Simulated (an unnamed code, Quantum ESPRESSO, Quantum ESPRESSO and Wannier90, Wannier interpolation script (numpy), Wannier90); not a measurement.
# 2H PtSeTe monolayer: spin Hall conductivity from Wannier functions

Wanted: a Wannier model of 2H PtSeTe monolayer with spin–orbit coupling and its spin Hall conductivity.

Program: Quantum ESPRESSO and Wannier90. Level of theory: PBE, plane waves, spinors with spin–orbit coupling; Wannier interpolation. Results are calculated unless marked as measured.

This is a report of a sequence of runs, with most program output left out.

### Step 1. The structure

The cell holds 3 atoms: 1 Pt, 1 Se and 1 Te. Cell: a = 3.376 Å, b = 3.376 Å, c = 16.430 Å, α = 90.0°, β = 90.0°, γ = 120.0°. own sheet built from covalent radii, 13 A of vacuum; start for a relaxation. Vacuum lies along c.

 

### Step 2. Coarse relaxation

The built sheet is only a guess, so atoms and in-plane cell are relaxed first, cheaply: no spin–orbit coupling and a coarse mesh. The height of the cell is held.

File input.yaml:

```yaml
crystal:
  lattice:
    - [3.3761, 0.0, 0.0]
    - [-1.68805, 2.923788, 0.0]
    - [0.0, 0.0, 16.43]
  atoms:
    - { symbol: Pt, position: [0.0, 0.0, 0.50542513] }
    - { symbol: Se, position: [0.33333333, 0.66666667, 0.60155846] }
    - { symbol: Te, position: [0.33333333, 0.66666667, 0.39301641] }
kpoints:
  mp_grid: { grid: [6, 6, 1] }
scf:
  occupations: { method: fermi_dirac, width: 0.05 }
  max_iter: 100
  lower_state_search: "off"
hamiltonian:
  xc: pbe
  pseudopotentials: { kind: paw, paw: { folder: soft_1 } }
relax:
  adjacent_minimum: "off"
  f_tol: 0.05
  max_steps: 40
  cell: { fix: [c, alpha, beta] }
```

Command:

```sh
$ dft run input.yaml --threads 4 --pin off --max-ram 10240MiB --backend cpu --events-out ev --progress --plain --runs-dir out
```

It took 11 s on 4 threads of Intel Xeon Platinum 8259CL at 2.50GHz (Skylake/Cascade Lake), shared host; peak memory 0.56 GiB.

The steps of the relaxation:

```tsv
step	energy less that of the first step (eV)	largest force component (eV/Å)	pressure (GPa)	volume (Å³)
1	0.0000	0.7177	4.43	162.18
2	-0.2717	0.7870	-0.49	178.78
3	-0.4227	0.3442	0.00	191.22
4	-0.4514	0.3111	0.22	198.88
5	-0.4579	0.1945	0.10	200.50
6	-0.4620	0.0104	-0.06	200.68
7	-0.4621	0.0013	-0.01	200.20
8*	-0.4708	0.0043	0.06	200.20
9	-0.4712	0.0158	0.04	201.63
10*	-0.4713	0.0157	0.04	201.63
```

Relaxation steps marked * repeat the geometry before them on a plane-wave basis chosen anew for their cell, so energy and pressure can jump there.

Forces are held to the 6 operations that the run works with; a distortion that breaks them can't arise in this run.

```tsv
cell as run	before	after	change
a (Å)	3.376	3.764	+11.5 %
b (Å)	3.376	3.764	+11.5 %
```

The atoms that moved most (Å, along periodic axes as changes of fractional coordinates times the final cell, across vacuum about the mean position):

```tsv
atom	dx	dy	dz	length
Te3	0.000	0.000	0.223	0.223
Se2	0.000	0.000	-0.173	0.173
Pt1	0.000	0.000	-0.050	0.050
```

The relaxed structure:

```cif
data_structure
_symmetry_space_group_name_H-M 'P 1'
_symmetry_Int_Tables_number 1
_cell_length_a 3.7644
_cell_length_b 3.7644
_cell_length_c 16.4300
_cell_angle_alpha 90.000
_cell_angle_beta 90.000
_cell_angle_gamma 120.000
_cell_volume 201.63
loop_
_atom_site_label
_atom_site_type_symbol
_atom_site_fract_x
_atom_site_fract_y
_atom_site_fract_z
_atom_site_occupancy
Pt1 Pt 0.00000 0.00000 0.50240 1
Se2 Se 0.33333 0.66667 0.59102 1
Te3 Te 0.33333 0.66667 0.40658 1
```

### Step 3. Relaxation

A finer mesh and a tighter force limit carry the relaxation on; a new start also renews the basis for the changed cell.

input.yaml, the sections that differ from step 2:

```yaml
crystal:
  lattice:
    - [3.7643931276, 0.0, 0.0]
    - [-1.8821965638, 3.2600600783, 0.0]
    - [0.0, 0.0, 16.43]
  atoms:
    - { symbol: Pt, position: [0.0, 0.0, 0.5023978893] }
    - { symbol: Se, position: [0.3333333333, 0.6666666667, 0.5910202964] }
    - { symbol: Te, position: [0.3333333333, 0.6666666667, 0.4065818143] }
kpoints:
  mp_grid: { grid: [7, 7, 1] }
relax:
  adjacent_minimum: "off"
  f_tol: 0.01
  max_steps: 60
  cell: { fix: [c, alpha, beta] }
# scf, hamiltonian: as in step 2
```

The job ended after 7.6 s (4 threads; peak memory 0.57 GiB).

Relaxation path:

```tsv
step	energy less that of the first step (eV)	largest force component (eV/Å)	pressure (GPa)	volume (Å³)
1	0.0000	0.1345	0.00	201.63
2	-0.0023	0.1499	0.33	204.00
3	-0.0043	0.0464	-0.04	205.79
4	-0.0046	0.0123	0.01	205.57
5	-0.0046	0.0002	0.00	205.64
6*	-0.0049	0.0004	0.00	205.64
```

Relaxation steps marked * repeat the geometry before them on a plane-wave basis chosen anew for their cell, so energy and pressure can jump there.

Forces are held to the 6 operations that the run works with; a distortion that breaks them can't arise in this run.

```tsv
cell as run	before	after	change
a (Å)	3.764	3.802	+1.0 %
b (Å)	3.764	3.802	+1.0 %
```

The atoms that moved most (Å, along periodic axes as changes of fractional coordinates times the final cell, across vacuum about the mean position):

```tsv
atom	dx	dy	dz	length
Te3	0.000	0.000	0.038	0.038
Se2	0.000	0.000	-0.021	0.021
Pt1	0.000	0.000	-0.017	0.017
```

The relaxed structure:

```
Pt Se Te
1.0
     3.80166    0.00000    0.00000
    -1.90083    3.29233    0.00000
     0.00000    0.00000   16.43000
Pt Se Te
1 1 1
Direct
  0.00000 0.00000 0.50136
  0.33333 0.66667 0.58976
  0.33333 0.66667 0.40888
```

The relaxations use PAW potentials, the runs below norm-conserving ones.

### Step 4. Self-consistent run

A spin Hall current needs spin–orbit coupling here, so the states are spinors from the start. The run fixes the density and the energy scale for the windows of the Wannier step.

File scf.in:

```
&control
  calculation = 'scf', prefix = 'w', outdir = './tmp', pseudo_dir = './pseudo'
/
&system
  ibrav = 0, nat = 3, ntyp = 3
  ecutwfc = 73
  occupations = 'smearing', smearing = 'fd', degauss = 0.003675
  nbnd = 59
  noncolin = .true., lspinorb = .true.
/
&electrons
  conv_thr = 1e-09, mixing_beta = 0.4, mixing_mode = 'plain', electron_maxstep = 100
/
CELL_PARAMETERS angstrom
 3.80165575 0.00000000 0.00000000
 -1.90082787 3.29233045 0.00000000
 0.00000000 0.00000000 16.43000000
ATOMIC_SPECIES
 Pt 1.0 Pt.upf
 Se 1.0 Se.upf
 Te 1.0 Te.upf
ATOMIC_POSITIONS crystal
 Pt -0.00000000 -0.00000000 0.50136419
 Se 0.33333333 0.66666667 0.58976063
 Te 0.33333333 0.66666667 0.40887518
K_POINTS automatic
 6 6 1 0 0 0
```

Command:

```sh
$ OMP_NUM_THREADS=1 mpirun -n 4 pw.x -nk 4 -in scf.in > scf.out
```

Numbers from this step:

```
Fermi energy : 1.619 eV
```

The run, held to time reversal, converged; its Fermi energy lies at 1.62 eV on this program's zero.

### Step 5. Reference path

A path that lies mostly off the mesh serves as the test of the interpolation.

File bands.in:

```
&control
  calculation = 'bands', prefix = 'w', outdir = './tmp', pseudo_dir = './pseudo', verbosity = 'low'
/
&system
  ibrav = 0, nat = 3, ntyp = 3
  ecutwfc = 73
  occupations = 'smearing', smearing = 'fd', degauss = 0.003675
  nbnd = 59
  noncolin = .true., lspinorb = .true.
/
&electrons
  conv_thr = 1e-09, mixing_beta = 0.4, mixing_mode = 'plain', electron_maxstep = 100, diago_full_acc = .true.
/
CELL_PARAMETERS angstrom
 3.80165575 0.00000000 0.00000000
 -1.90082787 3.29233045 0.00000000
 0.00000000 0.00000000 16.43000000
ATOMIC_SPECIES
 Pt 1.0 Pt.upf
 Se 1.0 Se.upf
 Te 1.0 Te.upf
ATOMIC_POSITIONS crystal
 Pt -0.00000000 -0.00000000 0.50136419
 Se 0.33333333 0.66666667 0.58976063
 Te 0.33333333 0.66666667 0.40887518
K_POINTS crystal_b
4
 0.00000000 0.00000000 0.00000000 10
 0.50000000 -0.00000000 0.00000000 10
 0.33333333 0.33333333 0.00000000 10
 0.00000000 0.00000000 0.00000000 10
```

Command:

```sh
$ OMP_NUM_THREADS=1 mpirun -n 4 pw.x -nk 4 -in bands.in > bands.out
```

### Step 6. States on the Wannier mesh

This interface needs every point of a uniform mesh, without symmetry, and many empty states for the outer window.

File nscf.in:

```
&control
  calculation = 'nscf', prefix = 'w', outdir = './tmp', pseudo_dir = './pseudo', verbosity = 'low'
/
&system
  ibrav = 0, nat = 3, ntyp = 3
  ecutwfc = 73
  occupations = 'smearing', smearing = 'fd', degauss = 0.003675
  nbnd = 122
  noncolin = .true., lspinorb = .true.
  nosym = .true., noinv = .true.
/
&electrons
  conv_thr = 1e-09, mixing_beta = 0.4, mixing_mode = 'plain', electron_maxstep = 100, diago_full_acc = .true.
/
CELL_PARAMETERS angstrom
 3.80165575 0.00000000 0.00000000
 -1.90082787 3.29233045 0.00000000
 0.00000000 0.00000000 16.43000000
ATOMIC_SPECIES
 Pt 1.0 Pt.upf
 Se 1.0 Se.upf
 Te 1.0 Te.upf
ATOMIC_POSITIONS crystal
 Pt -0.00000000 -0.00000000 0.50136419
 Se 0.33333333 0.66666667 0.58976063
 Te 0.33333333 0.66666667 0.40887518
K_POINTS crystal
16
 0.0000000000 0.0000000000 0.0000000000 0.06250000
 0.0000000000 0.2500000000 0.0000000000 0.06250000
 0.0000000000 0.5000000000 0.0000000000 0.06250000
 ... (the rest of the uniform mesh)
```

Command:

```sh
$ OMP_NUM_THREADS=1 mpirun -n 4 pw.x -nk 4 -in nscf.in > nscf.out
```

### Step 7. Overlaps, projections and spin matrices

Overlaps between neighbouring points give spreads and the position operator; the spin matrices serve the spin current.

File pw2wan.in:

```
&inputpp
  outdir = './tmp', prefix = 'w', seedname = 'w'
  write_mmn = .true., write_amn = .true., write_spn = .true., spn_formatted = .true.
/
```

Command:

```sh
$ OMP_NUM_THREADS=1 mpirun -n 4 pw2wannier90.x -in pw2wan.in > pw2wannier90.out
```

### Step 8. Wannier90

The subspace is chosen for smoothness across the zone with the frozen states kept; with no localisation steps the functions are the projections of the trial orbitals on that subspace.

File w.win:

```
num_wann = 28
num_bands = 94
exclude_bands = 1-28
dis_win_max = 19.18
dis_froz_max = 3.91
dis_num_iter = 40
dis_conv_tol = 1e-7
dis_mix_ratio = 0.8
num_iter = 0
conv_tol = 1e-6
conv_window = 4
num_print_cycles = 50
guiding_centres = true
spinors = true
spn_formatted = true
write_u_matrices = true
begin projections
f=-0.000000,-0.000000,0.501364:s;d
f=0.333333,0.666667,0.589761:s;p
f=0.333333,0.666667,0.408875:s;p
end projections
begin unit_cell_cart
ang
 3.80165575 0.00000000 0.00000000
 -1.90082787 3.29233045 0.00000000
 0.00000000 0.00000000 16.43000000
end unit_cell_cart
begin atoms_frac
Pt -0.00000000 -0.00000000 0.50136419
Se 0.33333333 0.66666667 0.58976063
Te 0.33333333 0.66666667 0.40887518
end atoms_frac
mp_grid = 4 4 1
begin kpoints
 0.0000000000 0.0000000000 0.0000000000
 0.0000000000 0.2500000000 0.0000000000
 0.0000000000 0.5000000000 0.0000000000
 ... (the rest of the uniform mesh)
end kpoints
```

Command:

```sh
$ OMP_NUM_THREADS=1 mpirun -n 4 wannier90.x w > wannier90.out
```

Wannier90's subspace iteration was stopped at its cap, which is common practice; the check of the interpolation is the first test of the model.

Numbers from this step:

```
gauge-invariant spread : 33.78 Å²
diagonal spread        : 0.02623 Å²
off-diagonal spread    : 11.69 Å²
total spread           : 45.49 Å²
```

### Step 9. Check of the interpolation

Before any sum the model is held against the path.

File w.win:

```
(the same file with)
geninterp = true
```

Command:

```sh
$ OMP_NUM_THREADS=1 postw90.x w > geninterp.out
```

Wannier model against the run's bands. The electronic bands at the labelled points (eV, zero at the Fermi level; # counts the bands kept):

```tsv
point	#15	#16	#17	#18	#19	#20	#21	#22
Γ	0.23	0.23	0.40	0.40	0.91	0.91	1.42	1.42
halfway	-1.00	-0.93	-0.48	-0.46	0.06	0.12	1.07	1.11
M	-2.25	-2.25	-1.66	-1.66	1.05	1.05	1.32	1.32
halfway	-2.53	-2.42	-1.63	-1.07	0.61	0.65	1.17	1.24
K	-2.83	-2.78	-1.56	-0.83	0.12	0.25	1.17	1.32
halfway	-1.37	-1.15	-0.91	-0.68	-0.10	0.12	1.00	1.12
Γ	0.23	0.23	0.40	0.40	0.91	0.91	1.42	1.42
```

The same for DFT:

```tsv
point	#15	#16	#17	#18	#19	#20	#21	#22
Γ	0.23	0.23	0.40	0.40	0.91	0.91	1.42	1.42
M	-2.25	-2.25	-1.66	-1.66	1.05	1.05	1.32	1.32
K	-2.84	-2.79	-1.54	-0.83	0.17	0.29	1.18	1.34
Γ	0.23	0.23	0.40	0.40	0.91	0.91	1.42	1.42
```

Read from the output:

| Quantity | Value |
| --- | --- |
| miss along the path near the Fermi energy, r.m.s. | 0.0238 eV |
| miss along the path near the Fermi energy, largest | 0.099 eV |

### Step 10. Interpolation on dense meshes

The spin Berry curvature peaks sharply where spin–orbit coupling splits states near the Fermi energy, so the sum is repeated on finer meshes, and a temperature smooths the occupation step.

A script takes Wannier90's subspace and gauge as they are, with no iterations of its own, and reads the exact spin matrices. Pairs of states closer than 0.02 eV are damped in the spin and orbital sums (the key broadening serves the optics alone). Meshes are rounded to multiples of the Wannier mesh, and the results are averaged over the point group, which imposes its zeros and equalities. The cell holds 16.4 Å along the normal, vacuum included. Logs give S/cm of that cell; tables and results give the sheet's conductance, and components with a current or field along the normal have no meaning.

File berry.in:

```
seed = w
model = wannier90
reduce_mesh = true
fermi_energy = 1.61935
temperature = 100
threads = 4
electrons = 22
meshes = 48 48 1  108 108 1  160 160 1
outer_window = -13.01 19.18
frozen_window = -13.01 3.91
broadening = 0.2
plane = -0.5 -0.5 -0.0  1 0 0  0 1 0
plane_points = 61
node_window = 0.2
node_mesh = 14
```

Command:

```sh
$ python berry.py berry.in
```

Run time: 7.2 s. Hardware: 4 threads; peak memory 0.14 GiB; 18 s of CPU time.

Counting electrons on the dense mesh moves the Fermi energy by +49 meV from the typed one; the mesh and smearing of the self-consistent run and the miss of the model all enter. All sums of the script use the moved value.

The model follows the run's bands within 1.5 eV of the Fermi energy to 24 meV r.m.s. and 99 meV at worst, inside the 50 and 400 meV that were set as limits.

On the meshes from coarse to fine the spin Hall component z:xy at 100 K reads 0.284, 0.198 and 0.199 (hbar/e) e²/h. The last step changes it by under 1 %.

T = 100 K, mesh [160, 160, 1]. Table of spin Hall conductivity, z:xy by shift of the Fermi energy, zero at the neutral filling:

```tsv
shift of the Fermi energy (eV)	spin Hall conductivity, z:xy ((hbar/e) e²/h)
-1.50	0.312
-1.40	0.366
-1.35	0.349
-1.25	0.316
-1.20	0.232
-1.10	0.214
-1.00	0.208
-0.95	0.206
-0.85	0.238
-0.75	0.313
-0.70	0.25
-0.60	0.099
-0.55	0.088
-0.45	0.146
-0.35	0.27
-0.30	0.36
-0.20	0.85
-0.10	0.998
-0.05	0.595
0.00	0.199
0.05	0.27
0.10	0.362
0.20	0.869
0.30	0.768
0.35	0.568
0.45	0.656
0.55	0.752
0.60	0.822
0.70	1.07
0.75	1.21
0.85	1.64
0.95	2.02
1.00	2.54
1.10	2.38
1.20	0.416
1.25	0.073
1.35	-0.036
1.40	-0.039
1.50	-0.039
```

The orbital current is built from atom-centred L of all projected shells; its size, and at times its sign, hang on that choice and on the model.

T = 100 K, mesh [160, 160, 1]. The orbital Hall conductivity, z:xy by shift of the Fermi energy, zero at the neutral filling:

```tsv
shift of the Fermi energy (eV)	orbital Hall conductivity, z:xy ((hbar/e) e²/h)
-1.50	1.20
-1.35	1.06
-1.20	1.11
-1.05	0.973
-0.95	0.932
-0.80	1.13
-0.65	2.10
-0.50	2.33
-0.35	2.48
-0.20	2.51
-0.05	2.94
0.00	3.24
0.05	3.51
0.20	3.37
0.35	2.92
0.50	3.32
0.65	3.82
0.80	4.31
0.95	4.38
1.05	3.98
1.20	0.858
1.35	0.036
1.50	0.033
```

Sign(Ω) log10(1 + |Ω|/Å²), Ω along z of the filled states over k along [1.0, 0.0, 0.0] and k along [0.0, 1.0, 0.0].

Ten even steps from '0' (-1.10) to '9' (1.10), each cell a mean:
```
455667777776655443332222223344
445566677766655443332222222333
344555556665555443332222222233
334445444444444443332222222222
223455434423444554332222222222
223456547754676556532222222222
222355423653455324553222222222
223356632634324533565432222222
333456645845113676555553333333
334456423779355497632465443333
444445522748354546563255444444
555555447634354546152774455555
666655435763205446022675345566
666666644444323688451453345666
777777765434664576563763346677
777777777644576445643675446777
777777777764344323542254345677
777777777766544555675565445677
777777777766655555555555455566
667777777766655444433344444556
666777777766655443332223334455
556677777766655443322222233445
```
Columns: k along [1.0, 0.0, 0.0] from -0.5 to 0.5; rows upwards: k along [0.0, 1.0, 0.0] from -0.5 to 0.5.

### Step 11. Summary of results

```json
{"spin Hall conductivity z:xy (spin:current,field) at 100 K": "0.199 (hbar/e) e²/h", "orbital Hall conductivity z:xy at 100 K, atom-centred L of all projected shells": "3.24 (hbar/e) e²/h", "Wannier functions": "28, miss along the path 24 meV r.m.s. near the Fermi energy"}
```

What this shows: The spin Hall conductivity z:xy is 0.199 (hbar/e) e²/h. In doubt: the spin Hall value (on the coarsest mesh the averaging over the point group removed a part that isn't small against it; on a common mesh the model from a second program gives 0.0611 against 0.199 for one component). The curvature is concentrated in small spots (up to 629 Å² on the map), which is why the sums need dense meshes. Only the intrinsic part is computed; wherever there are carriers, scattering adds side-jump and skew parts of either sign.

[Logs and program files are shortened in this print: banners, set-up blocks, solver, clock and traceback lines can be left out without a mark of their own.]

[Logs are printed without paths, hosts, clocks, repeated set-up lines and the standing remarks that a program may print on its own settings, such as how far it seeks lower states.]

[Hosts, paths, dates, database ids (printed as entryN), source tags and the programs' standing remarks are cut or masked in the printed files.]

[Where a cell is said to come from a database of computed structures, the database is the Materials Project.]

[Lattice constants of own cells that a recipe calls measured were typed without a cited source.]

[This study's Quantum ESPRESSO runs used version 7.5.]
